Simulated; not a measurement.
**NaMgI3 (built on the sites of a database entry of CsMgF3): phonon inputs changed**

Aim: a phonon run on NaMgI3 (built on the sites of a database entry of CsMgF3) at the usual settings, then tests of other inputs against it.

Calculated with an electronic-structure code; DFT r2SCAN, scalar-relativistic, plane waves, PAW.

The structure was built from a prototype and need not be the compound's stable phase.

### 1. The starting structure

The structure is cubic, space group Pm-3m (No. 221). The conventional cell has a = 5.788 Å, b = 5.788 Å, c = 5.788 Å, α = 90.00°, β = 90.00°, γ = 90.00°. Na has 12 I at 4.09 Å nearest. Nearest to Mg lie 6 I at 2.89 Å. I has 2 Mg at 2.89 Å nearest. Farther neighbours and most contacts between anions are not listed.

As a file:

```cif
data_structure
_symmetry_space_group_name_H-M 'P 1'
_symmetry_Int_Tables_number 1
_cell_length_a 5.7884
_cell_length_b 5.7884
_cell_length_c 5.7884
_cell_angle_alpha 90.000
_cell_angle_beta 90.000
_cell_angle_gamma 90.000
_cell_volume 193.95
loop_
_atom_site_label
_atom_site_type_symbol
_atom_site_fract_x
_atom_site_fract_y
_atom_site_fract_z
_atom_site_occupancy
Na1 Na 0.00000 0.00000 0.00000 1
Mg2 Mg 0.50000 0.50000 0.50000 1
I3 I 0.00000 0.50000 0.50000 1
I4 I 0.50000 0.00000 0.50000 1
I5 I 0.50000 0.50000 0.00000 1
```

### 2. Zone-centre response

The cell comes from relaxations at this level that are not shown. The zone centre comes first: it holds the modes that light can see, as far as symmetry allows. The response to a homogeneous field gives the Born charges and the dielectric tensor.

Contents of input.yaml:

```yaml
crystal:
  lattice:
    - [5.7884207145, 0.0, 0.0]
    - [0.0, 5.7884207145, 0.0]
    - [0.0, 0.0, 5.7884207145]
  atoms:
    - { symbol: Na, position: [0.0, 0.0, 0.0] }
    - { symbol: Mg, position: [0.5, 0.5, 0.5] }
    - { symbol: I, position: [0.0, 0.5, 0.5] }
    - { symbol: I, position: [0.5, 0.0, 0.5] }
    - { symbol: I, position: [0.5, 0.5, 0.0] }
kpoints:
  mp_grid: { grid: [4, 4, 4] }
hamiltonian:
  xc: r2scan
scf:
  occupations: { method: fixed }
output:
  eigenvalues: true
phonons:
  method: dfpt
  dielectric: true
  rigid_motions: translations
```

Launch:

```console
dft run input.yaml --threads 8 --pin off --max-ram 14336MiB --backend cpu --events-out ev --progress --plain --runs-dir out
```

Numbers of over 12 decimals in the logs are rounded to 6 here.

Output:

```text
Engine: dft, aarch64-unknown-linux-gnu
Pseudopotentials: kind: paw
Pseudopotential: Na, paw, valence charge 9, recommended cutoff 500 eV (meta_gga), Na.paw
Pseudopotential: Mg, paw, valence charge 10, recommended cutoff 500 eV (meta_gga), Mg.paw
Pseudopotential: I, paw, valence charge 17, recommended cutoff 500 eV (meta_gga), I.paw
Functional definition: r2SCAN
  parameter k0 = 0.174
  parameter k1 = 0.065
  parameter a1 = 4.9479
  exchange = r2scan_x(k0 = k0, k1 = k1, a1 = a1)
  correlation = r2scan_c
Crystal: 5 atoms, lattice volume = 193.946 Å³
Basis set: ecut = 500 eV, 4945 PW (Γ), exchange–correlation on 360×360×360 points (512 copies of the dense FFT grid, shifted against one another)
Bands: 42, of which v1, the nominal top of the filled ones, is band 35 counted from 1 (34 counted from 0)
Symmetry: 48 space group operations
k-points: 30 of 64 (irreducible under 2 space group operations, time reversal used)
Non-local potential: Na, projectors of the file, l = 0: 3, l = 1: 2, l = 2: 1
Non-local potential: Mg, projectors of the file, l = 0: 3, l = 1: 2, l = 2: 1
Non-local potential: I, projectors of the file, l = 0: 2, l = 1: 2, l = 2: 2, l = 3: 2
PAW form: soft (Blöchl's): semilocal exchange-correlation on the pseudo side does not see the compensation charge
PAW frozen core: Na, regenerated for the run's functional (the file was generated under x = pbe(κ = 0.804, μ = 0.219515), c = pbe(β = 0.066725))
PAW frozen core: Mg, regenerated for the run's functional (the file was generated under x = pbe(κ = 0.804, μ = 0.219515), c = pbe(β = 0.066725))
PAW frozen core: I, regenerated for the run's functional (the file was generated under x = pbe(κ = 0.804, μ = 0.219515), c = pbe(β = 0.066725))
PAW one-centre angular grid: Na, 302 points (default); XC on 339 of its mesh's 2595 points in the sphere
PAW one-centre angular grid: Mg, 302 points (default); XC on 224 Gauss nodes
PAW one-centre angular grid: I, 590 points (default); XC on 160 Gauss nodes
Initial density: superposition of atomic densities (neutral atoms: chi_scale 0, normalization atom), corrected by the library's trained network
Initial wavefunctions: pseudopotential atomic-orbital guess
Functional: x = r2scan, c = r2scan; τ floored in thin density (d = 2e-4 eV/Å³)
SCF iter   1: F=—  HF=-26004.620491 eV  |F-HF|=—  |Δ(HF+E_count)|=         —  Δρ=4.33e-3  dr2=2.25e-2  dr2_τ=2.33e-3  ethr=1.77e-3  ⟨swp⟩=5.9  Hψ=4279  notcnv=0  defer=136
preconditioner: auto → Resta (q_TF=auto, 2.302 Å⁻¹)  ε∞=2.7  [insulator: Δε(μ)=1.806 eV  Ē_g=10.062 eV  n_scr=32 (ndim 8)  ℏωp=13.1 eV  f_vac=0.213  ε∞_Penn≈2.7]
SCF iter   2: F=—  HF=-26004.651723 eV  |F-HF|=—  |Δ(HF+E_count)|=   3.12e-2  Δρ=1.66e-3  dr2=5.45e-3  dr2_τ=2.95e-4  ethr=3.21e-5  ⟨swp⟩=3.0  Hψ=2697  notcnv=0  defer=142
SCF iter   3: F=—  HF=-26004.651829 eV  |F-HF|=—  |Δ(HF+E_count)|=   1.06e-4  Δρ=4.74e-4  dr2=6.96e-4  dr2_τ=1.45e-5  ethr=7.79e-6  ⟨swp⟩=3.0  Hψ=2688  notcnv=0  defer=144
SCF iter   4: F=—  HF=-26004.651857 eV  |F-HF|=—  |Δ(HF+E_count)|=   2.85e-5  Δρ=7.90e-5  dr2=8.65e-6  dr2_τ=1.43e-7  ethr=9.94e-7  ⟨swp⟩=2.4  Hψ=1626  notcnv=0  defer=142
SCF iter   5: F=—  HF=-26004.651856 eV  |F-HF|=—  |Δ(HF+E_count)|=   9.46e-7  Δρ=1.84e-5  dr2=6.18e-7  dr2_τ=3.44e-8  ethr=1.24e-8  ⟨swp⟩=2.7  Hψ=2285  notcnv=0  defer=138
SCF iter   6: F=—  HF=-26004.651831 eV  |F-HF|=—  |Δ(HF+E_count)|=   2.49e-5  Δρ=3.64e-6  dr2=3.74e-8  dr2_τ=1.89e-9  ethr=8.83e-10  ⟨swp⟩=2.0  Hψ=2253  notcnv=0  defer=137
SCF iter   7: F=—  HF=-26004.651831 eV  |F-HF|=—  |Δ(HF+E_count)|=   1.87e-8  Δρ=8.58e-7  dr2=3.63e-9  dr2_τ=8.09e-11  ethr=5.35e-11  ⟨swp⟩=2.0  Hψ=2099  notcnv=0  defer=137
SCF iter   8: F=-26004.651831 eV  HF=-26004.651831 eV  |F-HF|=3.64e-12  |Δ(HF+E_count)|=   1.17e-9  Δρ=2.21e-7  dr2=9.12e-11  dr2_τ=2.34e-12  ethr=1.00e-12  ⟨swp⟩=16.6  Hψ=9975  notcnv=0
SCF 1 converged in 8 iterations: F = -26004.651831 eV  dr2 = 9.12e-11
  greatest PAW one-centre occupation: 1.000 electrons in one spin orbital (limit 2), on the Na atom at site 0 (counted from 0), in its partial waves of l = 0
DFPT response loops at Γ: preconditioner auto → none (the input reference at scf.mixing.eps_inf says where Resta's filter doesn't serve); β = 0.50; Broyden in place of MSR1
── the response to a field inside a basis, on 4×4×4 k-points: an SCF that follows is theirs, and a resumed run solves both again ──
Bands: 36, of which v1, the nominal top of the filled ones, is band 35 counted from 1 (34 counted from 0)
k-points: 4 of 64
Initial density: handed on by an earlier stage of this run
Initial wavefunctions: pseudopotential atomic-orbital guess (no wavefunctions were taken with the density)
Eigensolver: Dense (4 Hₖ)
SCF iter   1: F=—  HF=-26004.519669 eV  |F-HF|=—  |Δ(HF+E_count)|=         —  Δρ=1.94e-4  dr2=2.13e-5  dr2_τ=1.74e-5  ethr=1.00e-1
preconditioner: auto → Resta (q_TF=auto, 2.302 Å⁻¹)  ε∞=3.7  [insulator: Δε(μ)=2.549 eV  Ē_g=7.905 eV  n_scr=32 (ndim 8)  ℏωp=13.1 eV  f_vac=0.214  ε∞_Penn≈3.7]
SCF iter   2: F=—  HF=-26004.519714 eV  |F-HF|=—  |Δ(HF+E_count)|=   4.50e-5  Δρ=9.67e-5  dr2=7.73e-6  dr2_τ=6.95e-7  ethr=3.04e-8
SCF iter   3: F=—  HF=-26004.519728 eV  |F-HF|=—  |Δ(HF+E_count)|=   1.47e-5  Δρ=1.88e-5  dr2=8.62e-7  dr2_τ=2.10e-8  ethr=1.10e-8
SCF iter   4: F=-26004.519729 eV  HF=-26004.519729 eV  |F-HF|=7.13e-9  |Δ(HF+E_count)|=   3.03e-7  Δρ=2.92e-6  dr2=3.59e-8  dr2_τ=6.77e-10  ethr=1.23e-9
SCF 1 converged in 4 iterations: F = -26004.519729 eV  dr2 = 3.59e-8
DFPT response loops at Γ: mixed as the last ones told, above
WARN: field response: ε∞ stands inside a basis, on 4×4×4 points; the force constants stand on the 4×4×4 k-mesh, whose period is 12.25 times the interband length at k = (0.0000, 0.0000, 0.0000), direct gap 2.392 eV, under 14: take them and everything formed from them as unconverged, and compare with a denser kpoints.mp_grid
SCF converged after 8 iterations
Free energy (F): -26004.651831 eV
Harris-Foulkes:  -26004.651831 eV  (|F-HF|=3.64e-12)
Internal energy: -26004.651831 eV  (E = F + TS)
E sigma→0 (E₀):  -26004.651831 eV
Fermi energy:    3.358530 eV
--- Per-component energies (eV) ---
  E_band       = -1887.157884
  E_kinetic    = 762.277760
  E_local      = -9829.872978  (includes V_loc(G=0)·N_el)
  E_nonlocal   = -59.043006
  E_hartree    = 4552.663905
  E_xc         = -426.300004
  E_vxc        = -513.733881  (∫ρ·V_xc dr)
  E_paw        = -15083.239363  (= ΣΔE_a)
  E_vpaw       = -1384.750616  (= ΣTr[D̂ρ^β])
  E_aug_tail   = -0.000092  (compensation charges beyond the density's cutoff)
  E_vtau       = 32.636864  (kinetic-family band-sum trace: ∫τ·v_τ [+ j·A + Jᵃ·Aᵃ] dr)
  E_ewald      = -5921.304738
  E_core_change = 0.166684  (= ΣΔE_core)
  E_smearing   = -0.000000  (= −TS)
  E_closure    = 0.000000  (closes the sum)
  Σ components = -26004.651831   (vs F -26004.651831, Δ=0.00e0)
--- Band table (eV; the first three rows and the last of 30) ---
  k-point 0: bands = [... 31 lower, 2.4704, 2.7895, 2.7895, 2.7895, 5.1810, 6.4972, 9.2830, 9.2830, ... 3 higher]
  k-point 1: bands = [... 31 lower, 2.2680, 2.3526, 2.6984, 2.6984, 5.9637, 7.2605, 9.2427, 9.4577, ... 3 higher]
  k-point 2: bands = [... 31 lower, 1.9767, 2.2429, 2.6801, 2.6801, 7.3337, 7.8168, 8.5482, 9.6993, ... 3 higher]
  k-point 29: bands = [... 31 lower, 2.2746, 3.3585, 3.3585, 3.3585, 6.5699, 8.4683, 8.4683, 8.4683, ... 3 higher]
--- Phonons (Γ-DFPT): 4 representative perturbations + reference, on 30 of 64 k-points (Σ response iterations 29) ---
  k mesh reduced under 2 symmetry operations, with k and −k counted as one. Each operation leaves every solved perturbation unchanged. A smaller set is not considered because the functional reads the kinetic-energy density
  ASR residual: 2.227e-4 → 0.000e0 eV/Å²; symmetrization residual: 7.793e-6 eV/Å²
  ASR residual per site (eV/Å²): 4.18e-5 2.23e-4 1.86e-4 1.86e-4 1.86e-4
  Γ frequencies (cm⁻¹): -76.25 -76.25 -76.25 0.00 0.00 0.00 17.48 17.48 17.48 61.46 61.46 61.46 162.66 162.66 162.66
  ε∞ (high-frequency dielectric tensor):
        3.517760     0.000000    -0.000000
        0.000000     3.517760     0.000000
       -0.000000     0.000000     3.517760
  softest optical mode at Γ: -76.25 cm⁻¹; the repairs (sum rule, projections) moved no ω² at Γ by more than (1.97 cm⁻¹)²
  Born effective charges Z* (e; rows j = field, columns β = displacement):
    site 0:
         1.41376    0.00000    0.00000
        -0.00000    1.41376    0.00000
         0.00000    0.00000    1.41376
    site 1:
         2.63351   -0.00000    0.00000
        -0.00000    2.63351    0.00000
        -0.00000    0.00000    2.63351
    site 2:
        -2.34925   -0.00000    0.00000
        -0.00000   -0.84900    0.00000
        -0.00000    0.00000   -0.84900
    site 3:
        -0.84900    0.00000    0.00000
         0.00000   -2.34925    0.00000
        -0.00000    0.00000   -0.84900
    site 4:
        -0.84900    0.00000   -0.00000
        -0.00000   -0.84900    0.00000
        -0.00000    0.00000   -2.34925
  Z* charge neutrality: 1.088e-2 e pre-enforcement
  solved inside a basis spanned on kpoints, on 4×4×4 k-points, its susceptibility summed on 8×8×8: ε∞ is read to err by 1.0e-2, Z* by 2.2e-2 e (field_mesh: kpoints solves on kpoints); Z* is corrected for what the basis lacks
  optical modes at Γ without the LO–TO term, one row a degenerate level:
      ω (cm⁻¹)  modes    IR ((D/Å)²/amu)
        -76.25      3             7.7507
         17.48      3             0.0000
         61.46      3             1.8376
        162.66      3            19.9747
  optical modes at Γ + LO–TO along q̂ = [1.0000, 0.0000, 0.0000]:
      ω (cm⁻¹)  modes    IR ((D/Å)²/amu)
        -76.25      2             5.1671
        -43.73      1             0.5196
         17.48      3             0.0000
         61.46      2             1.2251
         72.81      1             0.3413
        162.66      2            13.3165
        227.68      1             8.9934
  optical modes at Γ + LO–TO along q̂ = [0.0000, 1.0000, 0.0000]:
      ω (cm⁻¹)  modes    IR ((D/Å)²/amu)
        -76.25      2             5.1671
        -43.73      1             0.5196
         17.48      3             0.0000
         61.46      2             1.2251
         72.81      1             0.3413
        162.66      2            13.3165
        227.68      1             8.9934
  optical modes at Γ + LO–TO along q̂ = [0.0000, 0.0000, 1.0000]:
      ω (cm⁻¹)  modes    IR ((D/Å)²/amu)
        -76.25      2             5.1671
        -43.73      1             0.5196
         17.48      3             0.0000
         61.46      2             1.2251
         72.81      1             0.3413
        162.66      2            13.3165
        227.68      1             8.9934
```

Elapsed: 2.4 min, on 8 threads of Arm Neoverse V2, shared host; peak memory 11 GiB; 18 min of CPU time.

Numbers from this step:

| Property | Result |
| --- | --- |
| gap on the k-mesh | 1.822 eV |
| volume per atom | 38.79 Å³ |
| sum-rule residual before enforcement | 2.23e-4 eV/Å² |
| miss of the charge sum rule | 0.01088 e |
| estimated error of the dielectric tensor | 0.01012 |
| estimated error of the Born charges | 0.02244 e |
| point group | m-3m |
| highest optical mode at the zone centre (no LO-TO term) | 162.7 cm⁻¹ |
| lowest optical zone-centre mode | -76.25 cm⁻¹ |
| mean high-frequency dielectric constant | 3.518 |
| largest Born charge (third of the trace) | 2.634 e |
| top of the zone-centre spectrum with the field | 227.7 cm⁻¹ |

Without the LO-TO term. Patterns of degenerate modes are one choice out of their space. The modes at Γ (shares of kinetic energy by element, %) (negative means imaginary):

```
mode  frequency (cm⁻¹)  symmetry  Na %  Mg %  I %
   1             -76.2       T1u    92     0    8
   2             -76.2       T1u    92     0    8
   3             -76.2       T1u    92     0    8
   4               0.0  acoustic     5     6   89
   5               0.0  acoustic     5     6   89
   6               0.0  acoustic     5     6   89
   7              17.5       T2u     0     0  100
   8              17.5       T2u     0     0  100
   9              17.5       T2u     0     0  100
  10              61.5       T1u     3    28   70
  11              61.5       T1u     3    28   70
  12              61.5       T1u     3    28   70
  13             162.7       T1u     0    67   33
  14             162.7       T1u     0    67   33
  15             162.7       T1u     0    67   33
```

Displacements in mode 1 (-76.2 cm⁻¹), the largest set to 1:
```
Na1  0.00 -0.08  1.00
Mg2  0.00  0.00  0.03
I3   0.00  0.01 -0.09
I4   0.00  0.00 -0.09
I5   0.00  0.01 -0.01
```

Displacements in mode 7 (17.5 cm⁻¹), the largest set to 1:
```
Na1  0.00  0.00  0.00
Mg2  0.00  0.00  0.00
I3   0.00  0.14 -1.00
I4   0.20  0.00  1.00
I5  -0.20 -0.14  0.00
```

Before it was imposed, the acoustic sum rule was missed by 2.2e-4 eV/Å² and the charge sum rule by 0.011 e. Small misses are needed for a sound result but don't prove that mesh and cutoff are converged. The lowest optical mode is imaginary, 76.2i cm⁻¹, so the energy falls along it.

The log warns of the k mesh: “the force constants stand on the 4×4×4 k-mesh, whose period is 12.25 times the interband length at k = (0.0000, 0.0000, 0.0000), direct gap 2.392 eV, under 14: take them and everything formed from them as unconverged”.

### 3. Phonons on a q mesh

Stability and thermal properties need the whole zone. Linear response on a 2×2×2 q mesh gives force constants as far as a supercell of that size would, and the tensors from the zone-centre run are typed in so that the long-range dipole term is interpolated apart.

input.yaml, the sections that differ from step 2:

```yaml
phonons:
  method: dfpt
  qmesh: [2, 2, 2]
  temperatures: { t_max: 1000, t_step: 50 }
  qpath:
    path:
      - [[0.0, 0.0, 0.0], [0.0, 0.5, 0.0], [0.5, 0.5, 0.0], [0.0, 0.0, 0.0], [0.5, 0.5, 0.5], [0.0, 0.5, 0.0]]
      - [[0.5, 0.5, 0.5], [0.5, 0.5, 0.0]]
    npoints: 10
  non_analytic_term:
    high_frequency_dielectric_tensor: [[3.5178, 0.0, 0.0], [0.0, 3.5178, 0.0], [0.0, 0.0, 3.5178]]
    born_effective_charges:
      - { species: Na, tensor: [[1.4138, 0.0, 0.0], [0.0, 1.4138, 0.0], [0.0, 0.0, 1.4138]] }
      - { species: Mg, tensor: [[2.6335, 0.0, 0.0], [0.0, 2.6335, 0.0], [0.0, 0.0, 2.6335]] }
      - { species: I, tensor: [[-2.3493, 0.0, 0.0], [0.0, -0.849, 0.0], [0.0, 0.0, -0.849]] }
      - { species: I, tensor: [[-0.849, 0.0, 0.0], [0.0, -2.3493, 0.0], [0.0, 0.0, -0.849]] }
      - { species: I, tensor: [[-0.849, 0.0, 0.0], [0.0, -0.849, 0.0], [0.0, 0.0, -2.3493]] }
    source: "zone-centre run at this cell"
# crystal, kpoints, hamiltonian, scf, output: as in step 2
```

Output:

```text
[...]
Crystal: 5 atoms, lattice volume = 193.946 Å³
Basis set: ecut = 500 eV, 4945 PW (Γ), exchange–correlation on 360×360×360 points (512 copies of the dense FFT grid, shifted against one another)
Bands: 42, of which v1, the nominal top of the filled ones, is band 35 counted from 1 (34 counted from 0)
Symmetry: 48 space group operations
k-points: 30 of 64 (irreducible under 2 space group operations, time reversal used)
[...]
SCF iter   1: F=—  HF=-26004.620491 eV  |F-HF|=—  |Δ(HF+E_count)|=         —  Δρ=4.33e-3  dr2=2.25e-2  dr2_τ=2.33e-3  ethr=1.77e-3  ⟨swp⟩=5.9  Hψ=4279  notcnv=0  defer=136
[...]
SCF iter   9: F=-26004.651831 eV  HF=-26004.651831 eV  |F-HF|=1.46e-11  |Δ(HF+E_count)|=  2.91e-11  Δρ=6.21e-8  dr2=9.78e-12  dr2_τ=1.37e-13  ethr=1.00e-12  ⟨swp⟩=17.4  Hψ=8591  notcnv=0
SCF 1 converged in 9 iterations: F = -26004.651831 eV  dr2 = 9.78e-12
[...]
NSCF: frozen V_eff on 10 k-points
[...]
SCF converged after 9 iterations
Free energy (F): -26004.651831 eV
[...]
Internal energy: -26004.651831 eV  (E = F + TS)
E sigma→0 (E₀):  -26004.651831 eV
Fermi energy:    3.358528 eV
[...]
--- Band table (eV; the first three rows and the last of 30) ---
  k-point 0: bands = [... 31 lower, 2.4704, 2.7895, 2.7895, 2.7895, 5.1810, 6.4972, 9.2830, 9.2830, ... 3 higher]
  k-point 1: bands = [... 31 lower, 2.2680, 2.3526, 2.6984, 2.6984, 5.9637, 7.2605, 9.2427, 9.4577, ... 3 higher]
  k-point 2: bands = [... 31 lower, 1.9767, 2.2429, 2.6801, 2.6801, 7.3337, 7.8168, 8.5482, 9.6993, ... 3 higher]
  k-point 29: bands = [... 31 lower, 2.2746, 3.3585, 3.3585, 3.3585, 6.5699, 8.4683, 8.4683, 8.4683, ... 3 higher]
[...]
ASR residual: 8.390e-5 → 0.000e0 eV/Å²; symmetrization residual: 7.705e-6 eV/Å²
  ASR residual per site (eV/Å²): 7.00e-5 8.39e-5 4.68e-5 4.68e-5 4.68e-5
[...]
--- Phonons (arbitrary-q DFPT): 4 irreducible q on the 2×2×2 mesh ---
  q = [0.0000, 0.0000, 0.0000] (star 1, of the zone-centre solve; hermiticity 3.35e-6, symmetrization 6.32e-8): -76.25 -76.25 -76.25 -0.00 0.00 0.00 17.48 17.48 17.48 61.46 61.46 61.46 162.66 162.66 162.66
  q = [0.0000, 0.0000, -0.5000] (star 3, 9 solved perturbations in 216 linear systems a pass and spin channel, the states on 27 of 64 k-point pairs; hermiticity 7.52e-6, symmetrization 2.19e-11): -71.49 -71.49 9.21 9.21 20.59 37.17 37.68 37.68 44.12 65.73 65.73 121.25 162.37 162.37 209.34
[...]
sum rule: each row above includes the acoustic sum rule's correction from the zone centre's row sums; it moved no ω² by more than (0.97 cm⁻¹)²
  mesh force constants: q→R imaginary residual 3.55e-18; ASR residual 8.390e-5 → 0.000e0 eV/Å²; symmetrization residual 1.776e-15 eV/Å²
  interpolated dispersion: 63 rows × 15 modes
  density of states and harmonic sums: on the 12×12×12 q-mesh, interpolated from the force constants of a 2×2×2 supercell (with the dipole–dipole term of supplied tensors)
  largest difference from the sums on the solved wave vectors: F 3.17e-1 eV, S 3.98e-4 and C_V 8.94e-5 eV/K
  zero-point energy: 0.062814 eV/cell   skipped modes (ω ≤ 0): 388, of them read as no rigid motion or as one in doubt: 385 (4.693e0 modes/cell left out, lowest -76.25 cm⁻¹)   left out of the sums: 3.13e-1 of the cell's modes: C_V's classical limit lies that fraction below 3 k_B per atom; for a crystal, a wire or a layer, F and S can be off by more, and a phonons.interpolated_qmesh denser along its periods is the remedy for the sampling
```

It took 7.7 min on 8 threads; peak memory 13 GiB; 59 min of CPU time.

This step gave:

```
sum-rule residual before enforcement                    : 8.39e-5 eV/Å²
lowest frequency on the path                            : -76.25 cm⁻¹
highest frequency on the path or at a solved wavevector : 227.7 cm⁻¹
lowest mode on the q mesh (acoustic modes at Γ apart)   : -76.25 cm⁻¹
```

Frequencies (cm⁻¹) solved at each irreducible wavevector; negative means imaginary. Frequencies by wavevector, by row:

```csv
q in reciprocal lattice units,star,mode 1,mode 2,mode 3,mode 4,mode 13,mode 14,mode 15
0 0 0,1,-76.2,-76.2,-76.2,0,162.7,162.7,162.7
0 0 -0.5,3,-71.5,-71.5,9.2,9.2,162.4,162.4,209.3
0 -0.5 -0.5,3,-66.6,-66.6,-64.8,-48.1,162.3,218.4,218.4
-0.5 -0.5 -0.5,1,-73.8,-73.8,-73.8,-48.1,225.2,225.2,225.2
```

Symmetry leaves 4 wavevectors to solve. The lowest mode among them, the acoustic zeros apart, lies at Γ and is imaginary, 76.2i cm⁻¹, so the energy falls along it.

(Part 1 of 2 ends here.)

[Logs are printed without paths, hosts, clocks, repeated set-up lines and the standing remarks that a program may print on its own settings, such as how far it seeks lower states.]

[Hosts, paths, dates, database ids (printed as entryN), source tags and the programs' standing remarks are cut or masked in the printed files.]
